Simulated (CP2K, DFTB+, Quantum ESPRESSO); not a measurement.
**How far do other methods lie from plane waves? Twisted fluorographene monolayer on bilayer, 38.21° (84 atoms)**

Aim: forces and gap of twisted fluorographene monolayer on bilayer, 38.21° (84 atoms) at one geometry, from other programs and methods, against plane-wave PBE.

Results are calculated, not measured.

## (1) The cell

The cell holds 84 atoms (42 C and 42 F), with edges of 6.88, 6.88 and 31.44 Å. Recipe: fluorographene (a = 2.6 Å) under fluorographene (a = 2.6 Å), monolayer on bilayer, commensurate cell of 7 unit cells a layer, twist 38.21 deg; facing planes 2.85, 2.87 Å apart; 16 Å of vacuum; layers as built, displaced by a Gaussian of 0.01 Å. Then every atom was moved at random, 0.05 Å r.m.s. a Cartesian component.

## (2) The reference input

Quantum ESPRESSO 7.5: Kohn-Sham DFT, PBE, SSSP efficiency 1.3.0 pseudopotentials, plane waves. Its input, pw.in:

```
&control
  calculation = 'scf'
  pseudo_dir = './pseudo'
  outdir = './tmp'
  disk_io = 'none'
  tprnfor = .true.
/
&system
  ibrav = 0
  nat = 84
  ntyp = 2
  ecutwfc = 60
  ecutrho = 480
  nosym = .true.
  occupations = 'smearing'
  smearing = 'fd'
  degauss = 0.003675
/
&electrons
  conv_thr = 4.2e-07
  electron_maxstep = 100
  mixing_beta = 0.4
  mixing_mode = 'local-TF'
  diagonalization = 'david'
/
ATOMIC_SPECIES
C 12.011 C.upf
F 18.998 F.upf
CELL_PARAMETERS angstrom
6.87900 0.00000 0.00000
-3.43950 5.95739 0.00000
0.00000 0.00000 31.44000
ATOMIC_POSITIONS crystal
C 0.20049 0.24197 0.31696
C 0.22806 0.03870 0.29853
F 0.18425 0.22565 0.35455
F 0.23529 0.03270 0.25423
[... 78 atom lines left out ...]
F 0.91192 0.52706 0.74713
F 0.94358 0.75711 0.64124
K_POINTS gamma
```

```console
$ OMP_NUM_THREADS=1 mpirun -np 4 pw.x -in pw.in > output.txt
```

Run time: 4.9 min. Hardware: 4 MPI ranks of Arm Neoverse V1, shared host; peak memory 3 GiB.

It converged with an r.m.s. force component of 2.5 eV/Å.

Its highest filled and lowest empty levels lie 1.99 eV apart on its k-points.

## (3) What was run beside it

- CP2K 2026.2: Gaussian basis with GTH pseudopotentials and a plane-wave density; labels give functional, basis (MOLOPT sets; SR short-range, UZH the newer set with its own potentials), grid cutoff/relative cutoff and solver (OT: orbital transformation; TRS4, TC2, SIGN: linear-scaling purification with its sparsity filter), or its built-in tight binding.
- DFTB+ 25.1: tight binding, with Slater–Koster sets (DFTB) or xTB through its tblite library.

All use the same cell and atoms, and the electronic-structure runs the same k-mesh.

## (4) All runs compared

Differences are against the reference: forces as r.m.s. over components, share as that over the reference's r.m.s. force, slope as the fitted ratio of a run's forces to the reference's.

```
                                                  run  Δ force, r.m.s. (meV/Å)  share (%)  slope  Δ gap (eV)  cores  CPU time  memory (GiB)
                                            reference                        -          -      -           -      4    20 min           3.0
CP2K PBE, DZVP-MOLOPT-SR, 600/30 Ry, OT DIIS (coarse)                     91.6       3.65  1.022       0.102      -         -             -
         CP2K PBE, DZVP-MOLOPT-SR, 600/50 Ry, OT DIIS                     91.5       3.64  1.022       0.102      -         -             -
                                   DFTB+ DFTB 3ob-3-1                      315       12.5  1.054        3.65      -         -             -
                                       DFTB+ GFN1-xTB                      700       27.8  0.868        2.39      -         -             -
```

Rows marked coarse were listed beforehand as settings not expected to be converged; some can still land near the reference.

Runs without a result: CP2K PBE, SZV-MOLOPT-SR, 600/50 Ry, OT DIIS (cut off at its time limit); CP2K PBE, DZVP-MOLOPT-SR, 210/50 Ry, OT DIIS (cut off at its time limit).

CPU time is summed over cores on shared hosts, so it is rough.

## (5) What came out

Forces lie from 3.6 % (CP2K PBE, DZVP-MOLOPT-SR, 600/50 Ry, OT DIIS) to 28 % (DFTB+ GFN1-xTB) of the reference's r.m.s. force of 2.5 eV/Å away from it. The PBE run in local orbitals, coarse settings apart, differs by 3.6 % (CP2K PBE, DZVP-MOLOPT-SR, 600/50 Ry, OT DIIS); basis, grid and potentials can all enter. Tight binding differs by 13 % (DFTB+ DFTB 3ob-3-1) to 28 % (DFTB+ GFN1-xTB); it is another model, with fitted parameters of its own, and the xTB methods hold dispersion. Runs with settings chosen to be coarse differ by 3.6 % (CP2K PBE, DZVP-MOLOPT-SR, 600/30 Ry, OT DIIS), their programs' other errors included.

Gaps at PBE, coarse settings apart, lie +0.10 eV from the reference's, on k-points that hold the band edges only if these fold onto them.

**Limits.** Periodic xTB results under one method name differ between programs and library versions (DFTB+ here holds tblite 0.3). In our tests on small cells the SSSP efficiency potentials stood apart from two norm-conserving sets, for C–F bonds most and for P–O bonds less, so differences from this reference needn't be the other run's error. The cell is under 6 Å thick along two periodic directions, so every atom has periodic images of itself close by, which move with it. The reference's PBE has no dispersion term, which matters for the binding between molecules or layers. The electronic-structure runs sample only Γ, in a cell whose shortest periodic width is 6 Å. The slab repeats along its normal with no dipole correction. Where levels are smeared, the DFT runs use Fermi–Dirac occupations at 580 K (0.05 eV), and energies are free energies. The atoms were displaced at random, and shares hang on the size of the forces that this gives. The reference's cutoffs and mesh weren't converged further here.

[Logs are printed without paths, hosts, clocks, repeated set-up lines and the standing remarks that a program may print on its own settings, such as how far it seeks lower states.]

[Hosts, paths, dates, database ids (printed as entryN), source tags and the programs' standing remarks are cut or masked in the printed files.]

[Cells were taken only where this reference lay near another plane-wave run.]
